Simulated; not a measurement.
# Simulated STM of Ir(100)-(3x1)-S, hollow site

Wanted: filled- and empty-state images of Ir(100)-(3x1)-S, hollow site.

Main program and level: unnamed code; plane-wave DFT, LDA, built-in PAW, in the first sound run; inputs show where later runs differ.

**1. The structure**

The cell holds 13 atoms: 12 Ir and 1 S. Its edges and angles: a = 8.146 Å, b = 2.715 Å, c = 24.375 Å, α = 90.0°, β = 90.0°, γ = 90.0°. Vacuum lies along c.

**2. Relaxation**

The structure is relaxed first, because levels and dipoles at a surface follow the positions of the outer atoms.

Input file input.yaml:

```yaml
crystal:
  lattice:
    - [8.1458701193, 0.0, 0.0]
    - [0.0, 2.7152900398, 0.0]
    - [0.0, 0.0, 24.3747024494]
  atoms:
    - { symbol: Ir, position: [0.16666667, 0.5, 0.3487222056] }
    - { symbol: Ir, position: [0.5, 0.5, 0.3487222056] }
    - { symbol: Ir, position: [0.83333333, 0.5, 0.3487222056] }
    - { symbol: Ir, position: [0.0, 0.0, 0.427492398] }
    - { symbol: Ir, position: [0.33333333, 0.0, 0.427492398] }
    - { symbol: Ir, position: [0.66666667, 0.0, 0.427492398] }
    - { symbol: Ir, position: [0.16666667, 0.5, 0.5062625903] }
    - { symbol: Ir, position: [0.5, 0.5, 0.5062625903] }
    - { symbol: Ir, position: [0.83333333, 0.5, 0.5062625903] }
    - { symbol: Ir, position: [0.0, 0.0, 0.5850327826] }
    - { symbol: Ir, position: [0.33333333, 0.0, 0.5850327826] }
    - { symbol: Ir, position: [0.66666667, 0.0, 0.5850327826] }
    - { symbol: S, position: [0.1666666667, 0.5, 0.6512777944] }
kpoints:
  mp_grid: { grid: [4, 10, 1] }
hamiltonian:
  xc: lda
scf:
  occupations: { method: fermi_dirac, width: 0.1 }
  convergence: { dr2_threshold: 1.0e-08 }
efield:
  axis: 3
  dipole_correction: true
  ramp_position: 0.97
  ramp_width: 0.06
relax:
  f_tol: 0.015
  max_steps: 90
  constraints: [{ sites: [0, 1, 2, 3, 4, 5] }]
output:
  write_potential: true
  write_density: true
  volumetric_format: npy
```

Command:

```
$ dft run input.yaml --threads 4 --pin off --max-ram 6144MiB --backend cpu --events-out ev --progress --plain --runs-dir out
```

Numbers of over 12 decimals in the logs are rounded to 6 here.

The program printed:

```text
Engine: dft, x86_64-unknown-linux-gnu
Pseudopotentials: kind: paw
Pseudopotential: Ir, paw, valence charge 17, recommended cutoff 420 eV (normal), Ir.paw
Pseudopotential: S, paw, valence charge 6, recommended cutoff 420 eV (normal), S.paw
Functional definition: SPW92
  exchange = slater_x
  correlation = pw_c
Crystal: 13 atoms, lattice volume = 539.129 Å³
Basis set: ecut = 420 eV, 10635 PW (Γ)
Bands: 126, of which v1, the nominal top of the filled ones, is band 105 counted from 1 (104 counted from 0)
Symmetry: 4 space group operations
Space group: Pmm2 (ITA 25), of the structure as read, at distance tolerance 8.1e-5 Å
k-points: 18 of 40
Non-local potential: Ir, projectors of the file, l = 0: 3, l = 1: 2, l = 2: 2, l = 3: 1
Non-local potential: S, projectors of the file, l = 0: 2, l = 1: 2, l = 2: 2
PAW form: soft (Blöchl's): semilocal exchange-correlation on the pseudo side does not see the compensation charge
PAW frozen core: Ir, regenerated for the run's functional, and the local potential with it (the file was generated under x = pbe(κ = 0.804, μ = 0.219515), c = pbe(β = 0.066725))
PAW frozen core: S, regenerated for the run's functional, and the local potential with it (the file was generated under x = pbe(κ = 0.804, μ = 0.219515), c = pbe(β = 0.066725))
PAW one-centre angular grid: Ir, 590 points (default); XC on 64 Gauss nodes
PAW one-centre angular grid: S, 110 points (default); XC on 64 Gauss nodes
Initial density: superposition of atomic densities (neutral atoms: chi_scale 0, normalization atom), corrected by the library's trained network
Initial wavefunctions: pseudopotential atomic-orbital guess
Functional: x = slater, c = lda
SCF iter   1: F=—  HF=-140822.421743 eV  |F-HF|=—  |Δ(HF+E_count)|=         —  Δρ=7.81e-3  dr2=2.30e0  ethr=1.77e-3  p=0.100 e·Å  D=3.35e-2 V/Å  ΔV_dip=-0.82 eV  dr2_dipole=2.79e-1  V_vac-E_F(+/−)=4.73/5.55 eV  ⟨swp⟩=8.6  Hψ=10166  notcnv=0  defer=23
efield: sawtooth ramp at fractional position 0.9700 (set: `efield.ramp_position`, or a place that a band, a saddle search or an elastic batch's reference lends), width 0.0600; the density the first Hamiltonian is built on has a dipole p = 0.100 e·Å; the dipole correction subtracts the counter field D = 3.35e-2 V/Å, which shifts the + side's vacuum level by -0.82 eV against the − side's; the planar-averaged density in the ramp window peaks in size at 6.6e-6 e/Å³
preconditioner: auto → LDOS  [metal: Δε(μ)=0.008 eV  Ē_g=6.135 eV  σ=0.100 eV  W_gap=0.02  n_scr=90 (ndim 8)  ℏωp=17.1 eV  f_vac=0.593  D(μ)=15.40/eV (n_scr^D=76)  β→1.0]
SCF iter   2: F=—  HF=-140822.340491 eV  |F-HF|=—  |Δ(HF+E_count)|=   8.13e-2  Δρ=3.04e-3  dr2=7.69e-2  ethr=1.09e-3  p=0.071 e·Å  D=2.40e-2 V/Å  ΔV_dip=-0.58 eV  dr2_dipole=8.65e-4  V_vac-E_F(+/−)=5.25/5.84 eV  ⟨swp⟩=2.4  Hψ=2928  notcnv=0  defer=45
SCF iter   3: F=—  HF=-140822.334276 eV  |F-HF|=—  |Δ(HF+E_count)|=   6.22e-3  Δρ=1.95e-3  dr2=5.56e-2  ethr=3.66e-5  p=0.072 e·Å  D=2.43e-2 V/Å  ΔV_dip=-0.59 eV  dr2_dipole=3.18e-5  V_vac-E_F(+/−)=5.22/5.82 eV  ⟨swp⟩=3.2  Hψ=4847  notcnv=0  defer=45
SCF iter   4: F=—  HF=-140822.322693 eV  |F-HF|=—  |Δ(HF+E_count)|=   1.16e-2  Δρ=3.04e-4  dr2=1.21e-3  ethr=2.65e-5  p=0.074 e·Å  D=2.49e-2 V/Å  ΔV_dip=-0.61 eV  dr2_dipole=1.25e-5  V_vac-E_F(+/−)=5.26/5.87 eV  ⟨swp⟩=2.0  Hψ=3277  notcnv=0  defer=45
SCF iter   5: F=—  HF=-140822.322550 eV  |F-HF|=—  |Δ(HF+E_count)|=   1.43e-4  Δρ=1.20e-4  dr2=1.83e-4  ethr=5.78e-7  p=0.075 e·Å  D=2.53e-2 V/Å  ΔV_dip=-0.62 eV  dr2_dipole=2.17e-7  V_vac-E_F(+/−)=5.27/5.88 eV  ⟨swp⟩=3.2  Hψ=4422  notcnv=0  defer=45
SCF iter   6: F=—  HF=-140822.322556 eV  |F-HF|=—  |Δ(HF+E_count)|=   6.50e-6  Δρ=4.86e-5  dr2=3.04e-5  ethr=8.71e-8  p=0.076 e·Å  D=2.56e-2 V/Å  ΔV_dip=-0.62 eV  dr2_dipole=2.91e-7  V_vac-E_F(+/−)=5.27/5.89 eV  ⟨swp⟩=2.1  Hψ=3370  notcnv=0  defer=45
SCF iter   7: F=—  HF=-140822.322547 eV  |F-HF|=—  |Δ(HF+E_count)|=   9.09e-6  Δρ=1.51e-5  dr2=1.87e-6  ethr=1.45e-8  p=0.077 e·Å  D=2.57e-2 V/Å  ΔV_dip=-0.63 eV  dr2_dipole=1.10e-8  V_vac-E_F(+/−)=5.27/5.90 eV  ⟨swp⟩=2.7  Hψ=3654  notcnv=0  defer=45
SCF iter   8: F=—  HF=-140822.322686 eV  |F-HF|=—  |Δ(HF+E_count)|=   1.38e-4  Δρ=4.81e-6  dr2=1.89e-7  ethr=8.91e-10  p=0.077 e·Å  D=2.58e-2 V/Å  ΔV_dip=-0.63 eV  dr2_dipole=2.93e-9  V_vac-E_F(+/−)=5.27/5.90 eV  ⟨swp⟩=2.3  Hψ=3728  notcnv=0  defer=42
SCF iter   9: F=—  HF=-140822.322686 eV  |F-HF|=—  |Δ(HF+E_count)|=   2.96e-7  Δρ=1.67e-6  dr2=3.41e-8  ethr=8.99e-11  p=0.077 e·Å  D=2.58e-2 V/Å  ΔV_dip=-0.63 eV  dr2_dipole=1.59e-9  V_vac-E_F(+/−)=5.27/5.90 eV  ⟨swp⟩=2.8  Hψ=4139  notcnv=0  defer=42
SCF iter  10: F=-140822.322686 eV  HF=-140822.322686 eV  |F-HF|=2.47e-9  |Δ(HF+E_count)|=   2.63e-8  Δρ=6.30e-7  dr2=5.00e-9  ethr=4.76e-12  p=0.077 e·Å  D=2.58e-2 V/Å  ΔV_dip=-0.63 eV  dr2_dipole=2.78e-10  V_vac-E_F(+/−)=5.27/5.90 eV  ⟨swp⟩=10.2  Hψ=16234  notcnv=0
SCF 1 converged in 10 iterations: F = -140822.322686 eV  dr2 = 5.00e-9
  greatest PAW one-centre occupation: 1.000 electrons in one spin orbital (limit 2), on the Ir atom at site 8 (counted from 0), in its partial waves of l = 0
relax step   1: F+E_penalty+E_count = -140822.32268588 eV  Δ(F+E_penalty+E_count) = +0.000e0 eV  max|allowed force component| = 2.247e0 eV/Å  Δτ_max = 0.0000 Å  (10 SCF iters, accepted)
Initial density: handed on by an earlier stage of this run
Initial wavefunctions: those handed on with the density
iter 1 solved again at ethr=3.47e-4 eV; its pass at ethr=3.10e-3 eV (dr2=7.28e-1 eV) is discarded
SCF iter   1: F=—  HF=-140822.724778 eV  |F-HF|=—  |Δ(HF+E_count)|=         —  Δρ=6.65e-3  dr2=5.81e-1  ethr=3.47e-4  p=0.077 e·Å  D=2.58e-2 V/Å  ΔV_dip=-0.63 eV  dr2_dipole=8.26e-2  V_vac-E_F(+/−)=5.26/5.89 eV  ⟨swp⟩=2.1  Hψ=8546  notcnv=0  defer=44
efield: sawtooth ramp at fractional position 0.9700 (set: `efield.ramp_position`, or a place that a band, a saddle search or an elastic batch's reference lends), width 0.0600; the density the first Hamiltonian is built on has a dipole p = 0.077 e·Å; the dipole correction subtracts the counter field D = 2.58e-2 V/Å, which shifts the + side's vacuum level by -0.63 eV against the − side's; the planar-averaged density in the ramp window peaks in size at 2.6e-6 e/Å³
preconditioner: auto → LDOS  [metal: Δε(μ)=0.004 eV  Ē_g=6.323 eV  σ=0.100 eV  W_gap=0.01  n_scr=90 (ndim 8)  ℏωp=17.1 eV  f_vac=0.598  D(μ)=15.35/eV (n_scr^D=76)  β→1.0]
[...]
SCF iter   9: F=-140822.775280 eV  HF=-140822.775280 eV  |F-HF|=8.73e-11  |Δ(HF+E_count)|=   6.81e-9  Δρ=3.41e-7  dr2=1.78e-9  ethr=4.76e-12  p=0.065 e·Å  D=2.17e-2 V/Å  ΔV_dip=-0.53 eV  dr2_dipole=1.29e-11  V_vac-E_F(+/−)=5.36/5.89 eV  ⟨swp⟩=9.9  Hψ=15926  notcnv=0
SCF 3 converged in 9 iterations: F = -140822.775280 eV  dr2 = 1.78e-9
relax step   3: F+E_penalty+E_count = -140822.77528023 eV  Δ(F+E_penalty+E_count) = -9.060e-2 eV  max|allowed force component| = 3.526e-1 eV/Å  Δτ_max = 0.1142 Å  (9 SCF iters, accepted)
[...]
relax step   4: F+E_penalty+E_count = -140822.78766743 eV  Δ(F+E_penalty+E_count) = -1.239e-2 eV  max|allowed force component| = 6.723e-2 eV/Å  Δτ_max = 0.0350 Å  (8 SCF iters, accepted)
SCF iter   1: F=—  HF=-140822.788118 eV  |F-HF|=—  |Δ(HF+E_count)|=         —  Δρ=3.66e-4  dr2=2.83e-3  ethr=1.39e-5  p=0.062 e·Å  D=2.07e-2 V/Å  ΔV_dip=-0.50 eV  dr2_dipole=8.91e-4  V_vac-E_F(+/−)=5.38/5.88 eV  ⟨swp⟩=2.1  Hψ=4120  notcnv=0  defer=53
efield: sawtooth ramp at fractional position 0.9700 (set: `efield.ramp_position`, or a place that a band, a saddle search or an elastic batch's reference lends), width 0.0600; the density the first Hamiltonian is built on has a dipole p = 0.062 e·Å; the dipole correction subtracts the counter field D = 2.07e-2 V/Å, which shifts the + side's vacuum level by -0.50 eV against the − side's; the planar-averaged density in the ramp window peaks in size at 1.2e-6 e/Å³
preconditioner: auto → LDOS  [metal: Δε(μ)=0.008 eV  Ē_g=6.386 eV  σ=0.100 eV  W_gap=0.02  n_scr=90 (ndim 8)  ℏωp=17.1 eV  f_vac=0.600  D(μ)=15.09/eV (n_scr^D=76)  β→1.0]
SCF iter   2: F=—  HF=-140822.787971 eV  |F-HF|=—  |Δ(HF+E_count)|=   1.48e-4  Δρ=1.09e-4  dr2=1.84e-4  ethr=1.35e-6  p=0.062 e·Å  D=2.08e-2 V/Å  ΔV_dip=-0.51 eV  dr2_dipole=1.62e-5  V_vac-E_F(+/−)=5.38/5.88 eV  ⟨swp⟩=2.0  Hψ=3619  notcnv=0  defer=53
SCF iter   3: F=—  HF=-140822.787973 eV  |F-HF|=—  |Δ(HF+E_count)|=   2.01e-6  Δρ=9.39e-5  dr2=1.24e-4  ethr=8.74e-8  p=0.062 e·Å  D=2.08e-2 V/Å  ΔV_dip=-0.51 eV  dr2_dipole=1.30e-7  V_vac-E_F(+/−)=5.38/5.88 eV  ⟨swp⟩=2.2  Hψ=3752  notcnv=0  defer=53
SCF iter   4: F=—  HF=-140822.787946 eV  |F-HF|=—  |Δ(HF+E_count)|=   2.68e-5  Δρ=1.52e-5  dr2=3.07e-6  ethr=5.92e-8  p=0.062 e·Å  D=2.08e-2 V/Å  ΔV_dip=-0.51 eV  dr2_dipole=6.79e-8  V_vac-E_F(+/−)=5.38/5.88 eV  ⟨swp⟩=3.3  Hψ=4560  notcnv=0  defer=53
SCF iter   5: F=—  HF=-140822.788084 eV  |F-HF|=—  |Δ(HF+E_count)|=   1.38e-4  Δρ=3.97e-6  dr2=1.49e-7  ethr=1.46e-9  p=0.062 e·Å  D=2.08e-2 V/Å  ΔV_dip=-0.51 eV  dr2_dipole=3.97e-9  V_vac-E_F(+/−)=5.38/5.88 eV  ⟨swp⟩=2.4  Hψ=3750  notcnv=0  defer=53
SCF iter   6: F=—  HF=-140822.788084 eV  |F-HF|=—  |Δ(HF+E_count)|=   2.60e-7  Δρ=1.47e-6  dr2=2.50e-8  ethr=7.09e-11  p=0.062 e·Å  D=2.08e-2 V/Å  ΔV_dip=-0.51 eV  dr2_dipole=1.04e-10  V_vac-E_F(+/−)=5.38/5.88 eV  ⟨swp⟩=2.7  Hψ=4288  notcnv=0  defer=53
SCF iter   7: F=-140822.788084 eV  HF=-140822.788084 eV  |F-HF|=3.11e-9  |Δ(HF+E_count)|=   5.06e-8  Δρ=4.32e-7  dr2=1.83e-9  ethr=4.76e-12  p=0.062 e·Å  D=2.08e-2 V/Å  ΔV_dip=-0.51 eV  dr2_dipole=8.70e-13  V_vac-E_F(+/−)=5.38/5.88 eV  ⟨swp⟩=10.2  Hψ=16287  notcnv=0
SCF 5 converged in 7 iterations: F = -140822.788084 eV  dr2 = 1.83e-9
relax step   5: F+E_penalty+E_count = -140822.78808427 eV  Δ(F+E_penalty+E_count) = -4.168e-4 eV  max|allowed force component| = 1.118e-2 eV/Å  Δτ_max = 0.0069 Å  (7 SCF iters, accepted)
NSCF: frozen V_eff on 18 k-points
the band table was solved once a step of the walk had ended and its energy, with any forces and stress, was formed, with the checks that follow a solve (10989 applications of the Hamiltonian). They found nothing against the state; the energy, forces and stress were not computed again (output.eigenvalues in the input reference)
WARN: The output density's exchange-correlation potential varies sharply where the density is thin. Do not read a vacuum level from v_tot or v_xc, or from such a field of the output density. On a cell that repeats whose density bears no net charge and no dipole along the vacuum's axis use v_es (v_loc + v_h of the components); under efield.dipole_correction with no amplitude use v_es + v_field, which holds any externa [...]
SCF converged after 7 iterations
Free energy (F): -140822.788084 eV
Harris-Foulkes:  -140822.788084 eV  (|F-HF|=3.11e-9)
Internal energy: -140822.298020 eV  (E = F + TS)
E sigma→0 (E₀):  -140822.543052 eV
Entropy (-TS):   -0.490064 eV (-37.697 meV/atom)
Fermi energy:    4.560989 eV
Dipole field:    D = 0.020791 V/Å  (p = 0.061945 e·Å, saw-weighted, corrected)
Work function:   Φ+ = 5.3755 eV   Φ− = 5.8823 eV
Levels:          The Fermi level and band energies are counted from a zero that moves with the ramp; work functions are not
--- Per-component energies (eV) ---
  E_band       = -5271.589356
  E_kinetic    = 7582.241072
  E_local      = -354939.953932  (includes V_loc(G=0)·N_el)
  E_nonlocal   = 992.775707
  E_hartree    = 173815.570241
  E_xc         = -3284.195749
  E_vxc        = -3674.477593  (∫ρ·V_xc dr)
  E_paw        = -108009.371546  (= ΣΔE_a)
  E_vpaw       = -2866.434987  (= ΣTr[D̂ρ^β])
  E_aug_tail   = 0.000532  (compensation charges beyond the density's cutoff)
  E_efield     = 0.000644  (sawtooth field / dipole correction)
  E_vefield    = 3.126254  (∫n·V_field dr)
  E_ewald      = 143015.542587
  E_core_change = 5.092423  (= ΣΔE_core)
  E_smearing   = -0.490064  (= −TS)
  E_closure    = -0.000000  (closes the sum)
  Σ components = -140822.788084   (vs F -140822.788084, Δ=0.00e0)
--- Forces (eV/Å), atoms counted from 1 ---
  atom   1  Ir     0.00000000     0.00000000     1.26948291
  atom   2  Ir    -0.02784747     0.00000000     1.29202938
  atom   3  Ir     0.02784747     0.00000000     1.29202938
  atom   4  Ir    -0.01636103    -0.00000000    -1.16104856
  atom   5  Ir     0.01636103    -0.00000000    -1.16104856
  atom   6  Ir     0.00000000    -0.00000000    -1.55908789
  atom   7  Ir     0.00000000    -0.00000000    -0.00074088
  atom   8  Ir     0.00100053    -0.00000000    -0.00103333
  atom   9  Ir    -0.00100053     0.00000000    -0.00103333
  atom  10  Ir    -0.00279315     0.00000000     0.00668746
  atom  11  Ir     0.00279315    -0.00000000     0.00668746
  atom  12  Ir     0.00000000     0.00000000     0.01118269
  atom  13  S      0.00000000     0.00000000     0.00514805
  max |Σ_I F_I| component: 7.45e-4 eV/Å
--- Band table (eV; the first three rows and the last of 18) ---
  k-point 0: bands = [... 101 lower, 4.0853, 4.1346, 4.1381, 4.3813, 4.4453, 4.4666, 4.6555, 4.7010, ... 17 higher]
  k-point 1: bands = [... 101 lower, 3.8933, 4.0168, 4.1142, 4.2821, 4.4472, 4.4929, 4.5691, 4.6583, ... 17 higher]
  k-point 2: bands = [... 101 lower, 3.6820, 3.8604, 4.0780, 4.3011, 4.3244, 4.4467, 4.4627, 4.5944, ... 17 higher]
  k-point 17: bands = [... 101 lower, 5.1916, 5.2137, 5.2151, 5.4475, 5.6118, 5.8310, 5.9948, 6.0475, ... 17 higher]
--- Relaxed structure (5 steps of the walk, 5 accepted, 0 SCFs on fresh bases) ---
  F+E_penalty+E_count = -140822.78808427 eV   max|allowed force component| = 1.118e-2 eV/Å
  atoms:
    - { symbol: Ir, position: [0.166667, 0.500000, 0.348722] }
    - { symbol: Ir, position: [0.500000, 0.500000, 0.348722] }
    - { symbol: Ir, position: [0.833333, 0.500000, 0.348722] }
    - { symbol: Ir, position: [1.6666666615193184e-9, 0.0, 0.427492398] }
    - { symbol: Ir, position: [0.333333, 0.0, 0.427492398] }
    - { symbol: Ir, position: [0.666667, 0.0, 0.427492398] }
    - { symbol: Ir, position: [0.166667, 0.500000, 0.503565] }
    - { symbol: Ir, position: [0.500128, 0.500000, 0.505104] }
    - { symbol: Ir, position: [0.833205, 0.500000, 0.505104] }
    - { symbol: Ir, position: [-0.00505504, -7.260787936808393e-19, 0.583576] }
    - { symbol: Ir, position: [0.338388, -7.260787936808371e-19, 0.583576] }
    - { symbol: Ir, position: [0.666667, -3.056243671285093e-18, 0.578900] }
    - { symbol: S, position: [0.166667, 0.500000, 0.638282] }
```

Elapsed: 99 s, on 4 threads of Intel Xeon Platinum 8488C (Sapphire Rapids), shared host; peak memory 2 GiB; 6.4 min of CPU time.

The steps of the relaxation:

| step | energy less that of the first step (eV) | largest force component (eV/Å) |
| --- | --- | --- |
| 1 | 0.0000 | 2.2466 |
| 2 | -0.3620 | 0.9878 |
| 3 | -0.4526 | 0.3526 |
| 4 | -0.4650 | 0.0672 |
| 5 | -0.4654 | 0.0112 |

Forces are held to the 4 operations that the run works with; a distortion that breaks them can't arise in this run.

The atoms that moved most (Å):

| atom | dx | dy | dz | length |
| --- | --- | --- | --- | --- |
| S13 | 0.000 | 0.000 | -0.317 | 0.317 |
| Ir12 | 0.000 | 0.000 | -0.149 | 0.149 |
| Ir7 | 0.000 | 0.000 | -0.066 | 0.066 |
| Ir11 | 0.041 | 0.000 | -0.036 | 0.054 |
| Ir10 | -0.041 | 0.000 | -0.036 | 0.054 |
| Ir8 | 0.001 | 0.000 | -0.028 | 0.028 |
| Ir9 | -0.001 | 0.000 | -0.028 | 0.028 |

Final coordinates:

```cif
data_structure
_symmetry_space_group_name_H-M 'P 1'
_symmetry_Int_Tables_number 1
_cell_length_a 8.1459
_cell_length_b 2.7153
_cell_length_c 24.3747
_cell_angle_alpha 90.000
_cell_angle_beta 90.000
_cell_angle_gamma 90.000
_cell_volume 539.13
loop_
_atom_site_label
_atom_site_type_symbol
_atom_site_fract_x
_atom_site_fract_y
_atom_site_fract_z
_atom_site_occupancy
Ir1 Ir 0.16667 0.50000 0.34872 1
Ir2 Ir 0.50000 0.50000 0.34872 1
Ir3 Ir 0.83333 0.50000 0.34872 1
Ir4 Ir 0.00000 0.00000 0.42749 1
Ir5 Ir 0.33333 0.00000 0.42749 1
Ir6 Ir 0.66667 0.00000 0.42749 1
Ir7 Ir 0.16667 0.50000 0.50356 1
Ir8 Ir 0.50013 0.50000 0.50510 1
Ir9 Ir 0.83321 0.50000 0.50510 1
Ir10 Ir 0.99494 0.00000 0.58358 1
Ir11 Ir 0.33839 0.00000 0.58358 1
Ir12 Ir 0.66667 0.00000 0.57890 1
S13 S 0.16667 0.50000 0.63828 1
```

Numbers from this step:

| Property | Result |
| --- | --- |
| energy at zero smearing | -140822.5431 eV |
| work function, upper face | 5.375 eV |
| work function, lower face | 5.882 eV |
| dipole along the normal | 0.06195 e·Å |
| step between the vacuum levels | -0.5068 eV |

The relaxation took 5 steps and lowered the energy by 0.47 eV; the largest force on the free atoms ends at 0.011 eV/Å.

The work function of the upper face is 5.38 eV.

(Continued in part 2 of 3.)

[Logs are printed without paths, hosts, clocks, repeated set-up lines and the standing remarks that a program may print on its own settings, such as how far it seeks lower states.]

[Hosts, paths, dates, database ids (printed as entryN), source tags and the programs' standing remarks are cut or masked in the printed files.]
